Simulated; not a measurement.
# SiC (model cell, started as CsCl type): phonon inputs changed, part 2 of 2

Wanted: the effect of changed and faulty phonon settings on SiC (model cell, started as CsCl type).

DFT PBEsol, scalar-relativistic, plane waves, norm-conserving pseudopotentials.

So far, highest frequency on the path or at a solved wavevector (cm⁻¹): step 3 (response at finite wavevector) 429.

The structure was built from a prototype and need not be the compound's stable phase.

## 5. Test: a typed displacement of 0.01 Å

The change under test: a typed displacement of 0.01 Å. A short step drowns in force noise and a long one picks up anharmonic terms. Against the base run the input also has finite displacements, to which this key belongs, in place of linear response, in a 2×2×2 supercell.

Input file input.yaml:

```yaml
crystal:
  lattice:
    - [2.6224102767, 0.0, 0.0]
    - [0.0, 2.6224102767, 0.0]
    - [0.0, 0.0, 2.6224102767]
  atoms:
    - { symbol: Si, position: [0.0, 0.0, 0.0] }
    - { symbol: C, position: [0.5, 0.5, 0.5] }
kpoints:
  mp_grid: { grid: [16, 16, 16] }
hamiltonian:
  xc: pbesol
  pseudopotentials: { kind: nc }
scf:
  occupations: { method: methfessel_paxton, width: 0.2 }
output:
  eigenvalues: true
phonons:
  method: fd
  supercell: [2, 2, 2]
  temperatures: { t_max: 1000, t_step: 50 }
  qpath:
    path:
      - [[0.0, 0.0, 0.0], [0.0, 0.5, 0.0], [0.5, 0.5, 0.0], [0.0, 0.0, 0.0], [0.5, 0.5, 0.5], [0.0, 0.5, 0.0]]
      - [[0.5, 0.5, 0.5], [0.5, 0.5, 0.0]]
    npoints: 10
  amplitude: 0.01
```

Command:

```
$ dft run input.yaml --threads 4 --pin off --max-ram 10240MiB --backend cpu --events-out ev --progress --plain --runs-dir out
```

Numbers of over 12 decimals in the logs are rounded to 6 here.

The program printed:

```text
[...]
Crystal: 16 atoms, lattice volume = 144.275 Å³
Basis set: ecut = 1115.666836 eV, 12197 PW (Γ), exchange–correlation on 120×120×120 points (8 copies of the dense FFT grid, shifted against one another)
Bands: 44, of which v1, the nominal top of the filled ones, is band 32 counted from 1 (31 counted from 0)
Symmetry: 384 space group operations
k-points: 35 of 512
[...]
SCF iter   1: F=—  HF=-2200.745781 eV  |F-HF|=—  |Δ(HF+E_count)|=         —  Δρ=2.90e-8  dr2=4.09e-13  ethr=1.56e-11  ⟨swp⟩=3.6  Hψ=4216  notcnv=0
[...]
SCF iter   2: F=-2200.745781 eV  HF=-2200.745781 eV  |F-HF|=9.09e-13  |Δ(HF+E_count)|=  4.55e-13  S|Δr|=    0.00e0  Δρ=1.68e-8  dr2=1.46e-13  ethr=1.00e-12  ⟨swp⟩=2.0  Hψ=2733  notcnv=0
SCF 1 converged in 2 iterations: F = -2200.745781 eV  dr2 = 1.46e-13
Crystal: 2 atoms, lattice volume = 18.034 Å³
Basis set: ecut = 1115.666836 eV, 1551 PW (Γ), exchange–correlation on 60×60×60 points (8 copies of the dense FFT grid, shifted against one another)
Bands: 8, of which v1, the nominal top of the filled ones, is band 4 counted from 1 (3 counted from 0)
Symmetry: 48 space group operations
k-points: 165 of 4096
[...]
SCF iter   2: F=-275.093223 eV  HF=-275.093223 eV  |F-HF|=6.82e-13  |Δ(HF+E_count)|=   1.10e-8  S|Δr|=    0.00e0  Δρ=5.64e-8  dr2=8.34e-13  ethr=1.00e-12  ⟨swp⟩=4.7  Hψ=5691  notcnv=0
SCF 2 converged in 2 iterations: F = -275.093223 eV  dr2 = 8.34e-13
[...]
Symmetry: 6 space group operations
k-points: 65 of 512 (time reversal used)
[...]
SCF iter   7: F=-2200.745688 eV  HF=-2200.745688 eV  |F-HF|=2.73e-12  |Δ(HF+E_count)|=  4.37e-10  S|Δr|=    0.00e0  Δρ=1.49e-7  dr2=1.48e-11  ethr=1.00e-12  ⟨swp⟩=3.6  Hψ=11629  notcnv=0
SCF 3 converged in 7 iterations: F = -2200.745688 eV  dr2 = 1.48e-11
[...]
SCF iter   7: F=-2200.746012 eV  HF=-2200.746012 eV  |F-HF|=2.27e-11  |Δ(HF+E_count)|=  4.50e-11  S|Δr|=    0.00e0  Δρ=1.24e-7  dr2=2.88e-11  ethr=1.00e-12  ⟨swp⟩=4.4  Hψ=9688  notcnv=0
SCF 4 converged in 7 iterations: F = -2200.746012 eV  dr2 = 2.88e-11
SCF converged after 2 iterations
[...]
Free energy (F): -2200.745781 eV
[...]
Internal energy: -2200.736396 eV  (E = F + TS)
E sigma→0 (E₀):  -2200.743435 eV
Entropy (-TS):   -0.009385 eV (-0.587 meV/atom)
Fermi energy:    13.064412 eV
[...]
--- Band table (eV; the first three rows and the last of 35) ---
  k-point 0: bands = [... 28 lower, 11.9113, 13.9467, 13.9467, 13.9467, 13.9467, 13.9467, 13.9467, 13.9515, ... 8 higher]
  k-point 1: bands = [... 28 lower, 11.9668, 13.4366, 13.4366, 13.8295, 13.8295, 13.9947, 13.9947, 14.5113, ... 8 higher]
  k-point 2: bands = [... 28 lower, 12.2591, 13.0958, 13.0958, 13.5260, 13.5260, 14.1352, 14.1352, 14.4253, ... 8 higher]
  k-point 34: bands = [... 28 lower, 8.3532, 8.3532, 8.3532, 8.3532, 16.8386, 16.8386, 16.8386, 16.8386, ... 8 higher]
--- Phonons: 2 displaced members + reference (amplitude 0.01 Å, Σ member SCF iterations 14) ---
  symmetry images taken by strict's conditions (phonons.symmetry_images: auto; settled by no image being taken that strict refuses)
  ASR residual: 4.150e-4 → 0.000e0 eV/Å²; symmetrization residual: 1.098e-4 eV/Å²
  largest component of a force at the reference: 8.2e-29 eV/Å
  ASR residual per site (eV/Å²): 2.95e-4 4.15e-4
  Γ frequencies (cm⁻¹): -342.92 -342.92 -342.92 0.00 0.00 0.00
[...]
```

Wall time 69 s (4 threads of Arm Neoverse V1, shared host); peak memory 1.7 GiB; 4.5 min of CPU time.

Numbers from this step:

| Quantity | Value |
| --- | --- |
| atoms in the supercell | 16 |
| sum-rule residual before enforcement | 4.15e-4 eV/Å² |
| lowest frequency on the path | -794.5 cm⁻¹ |
| highest optical mode at the zone centre (no LO-TO term) | -342.9 cm⁻¹ |
| lowest optical zone-centre mode | -342.9 cm⁻¹ |

Patterns of degenerate modes are one choice out of their space. Modes at Γ, with each element's share of the kinetic energy (negative means imaginary):

```
mode  frequency (cm⁻¹)  symmetry  Si %  C %
   1            -342.9       T1u    30   70
   2            -342.9       T1u    30   70
   3            -342.9       T1u    30   70
   4               0.0  acoustic    70   30
   5               0.0  acoustic    70   30
   6               0.0  acoustic    70   30
```

With finite displacements and a typed displacement of 0.01 Å in place of linear response, the modes at Γ move by up to 0.1 cm⁻¹.

## 6. Test: first element's mass doubled

The change under test: first element's mass doubled. Force constants stay, and frequencies scale with the masses. Against the base run the input also has a 2×2×2 q mesh.

input.yaml, as its differences from that of step 5:

```diff
@@ -18,4 +18,4 @@
 phonons:
-  method: fd
-  supercell: [2, 2, 2]
+  method: dfpt
+  qmesh: [2, 2, 2]
   temperatures: { t_max: 1000, t_step: 50 }
@@ -26,2 +26,2 @@
     npoints: 10
-  amplitude: 0.01
+  masses: [{ species: Si, mass: 56.17 }]
```

The program printed:

```text
[...]
Crystal: 2 atoms, lattice volume = 18.034 Å³
Basis set: ecut = 1115.666836 eV, 1551 PW (Γ), exchange–correlation on 60×60×60 points (8 copies of the dense FFT grid, shifted against one another)
Bands: 8, of which v1, the nominal top of the filled ones, is band 4 counted from 1 (3 counted from 0)
Symmetry: 48 space group operations
k-points: 165 of 4096
[...]
SCF iter   1: F=—  HF=-275.370358 eV  |F-HF|=—  |Δ(HF+E_count)|=         —  Δρ=6.22e-2  dr2=9.84e-1  ethr=3.10e-3  ⟨swp⟩=5.2  Hψ=9663  notcnv=0
[...]
SCF iter   8: F=-275.093223 eV  HF=-275.093223 eV  |F-HF|=1.71e-13  |Δ(HF+E_count)|=  7.96e-12  S|Δr|=    0.00e0  Δρ=5.78e-8  dr2=2.53e-13  ethr=1.00e-12  ⟨swp⟩=10.0  Hψ=9549  notcnv=0
SCF 1 converged in 8 iterations: F = -275.093223 eV  dr2 = 2.53e-13
[...]
SCF iter   2: F=-275.093223 eV  HF=-275.093223 eV  |F-HF|=5.68e-13  |Δ(HF+E_count)|=   1.20e-8  S|Δr|=    0.00e0  Δρ=5.90e-8  dr2=7.82e-13  ethr=1.00e-12  ⟨swp⟩=4.8  Hψ=5889  notcnv=0
SCF 2 converged in 2 iterations: F = -275.093223 eV  dr2 = 7.82e-13
[...]
SCF converged after 8 iterations
[...]
Free energy (F): -275.093223 eV
[...]
Internal energy: -275.092049 eV  (E = F + TS)
E sigma→0 (E₀):  -275.092929 eV
Entropy (-TS):   -0.001173 eV (-0.587 meV/atom)
Fermi energy:    13.064412 eV
[...]
--- Band table (eV; the first three rows and the last of 165) ---
  k-point 0: bands = [-4.7257, 11.9113, 11.9113, 11.9113, 14.8586, 17.9244, 17.9244, 26.0528, ... 4 higher]
  k-point 1: bands = [-4.6493, 11.1151, 11.9668, 11.9668, 15.1663, 18.0013, 18.4862, 25.8531, ... 4 higher]
  k-point 2: bands = [-4.4204, 9.5365, 12.1306, 12.1306, 15.5807, 18.2304, 19.7869, 25.2822, ... 4 higher]
  k-point 164: bands = [6.1278, 8.5139, 8.5139, 8.5139, 11.4442, 11.4442, 11.4442, 13.9515, ... 4 higher]
[...]
ASR residual: 2.384e-5 → 0.000e0 eV/Å²; symmetrization residual: 8.596e-8 eV/Å²
  ASR residual per site (eV/Å²): 2.38e-5 1.19e-5
  Γ frequencies (cm⁻¹): -316.30 -316.30 -316.30 0.00 0.00 0.00
--- Phonons (arbitrary-q DFPT): 4 irreducible q on the 2×2×2 mesh ---
[...]
interpolated dispersion: 62 rows × 6 modes
[...]
```

Elapsed: 48 s, on 4 threads; peak memory 1.4 GiB.

This step gave:

* sum-rule residual before enforcement: 2.38e-5 eV/Å²
* lowest frequency on the path: -794.7 cm⁻¹
* highest optical mode at the zone centre (no LO-TO term): -316.3 cm⁻¹
* lowest optical zone-centre mode: -316.3 cm⁻¹

Frequencies (cm⁻¹) solved at each irreducible wavevector; negative means imaginary. Frequencies by wavevector, by row:

| q in reciprocal lattice units | star | mode 1 | mode 2 | mode 3 | mode 4 | mode 5 | mode 6 |
| --- | --- | --- | --- | --- | --- | --- | --- |
| 0 0 0 | 1 | -316.3 | -316.3 | -316.3 | 0 | 0 | 0 |
| 0 0 -0.5 | 3 | -445 | -445 | -132.1 | -132.1 | 194.7 | 205.9 |
| 0 -0.5 -0.5 | 3 | -794.7 | -172.1 | -53.6 | -53.6 | 259.6 | 259.6 |
| -0.5 -0.5 -0.5 | 1 | 183.5 | 183.5 | 183.5 | 428.8 | 428.8 | 428.8 |

With first element's mass doubled the modes at Γ move by up to 26.7 cm⁻¹.

## 7. Summary of results

| Property | Result |
| --- | --- |
| highest optical mode at the zone centre (no LO-TO term), base | -343 cm⁻¹ |
| lowest optical zone-centre mode, base | -343 cm⁻¹ |
| highest optical mode at the zone centre (no LO-TO term), a typed displacement of 0.01 Å | -343 cm⁻¹ |
| lowest optical zone-centre mode, a typed displacement of 0.01 Å | -343 cm⁻¹ |
| highest optical mode at the zone centre (no LO-TO term), first element's mass doubled | -316 cm⁻¹ |
| lowest optical zone-centre mode, first element's mass doubled | -316 cm⁻¹ |

**Reading.** Of the tests that ran, the largest move (26.7 cm⁻¹) comes with first element's mass doubled. With Raman by displacements the run was refused at the start: Raman tensors asked of finite displacements. With finite displacements and a typed displacement of 0.01 Å in place of linear response, the modes at Γ move by up to 0.1 cm⁻¹. With first element's mass doubled the modes at Γ move by up to 26.7 cm⁻¹. The base run itself has imaginary modes: it ran to its end, but the structure is not a minimum. With no gap, or one that is small against the smearing, the frequencies hang on the k mesh and the smearing, most of all near Kohn anomalies. The starting cell was built on a prototype and not taken from a measurement, so the phase need not exist. These are harmonic frequencies at zero temperature: anharmonic shifts, linewidths and thermal expansion are left out.

[Logs are printed without paths, hosts, clocks, repeated set-up lines and the standing remarks that a program may print on its own settings, such as how far it seeks lower states.]

[Hosts, paths, dates, database ids (printed as entryN), source tags and the programs' standing remarks are cut or masked in the printed files.]
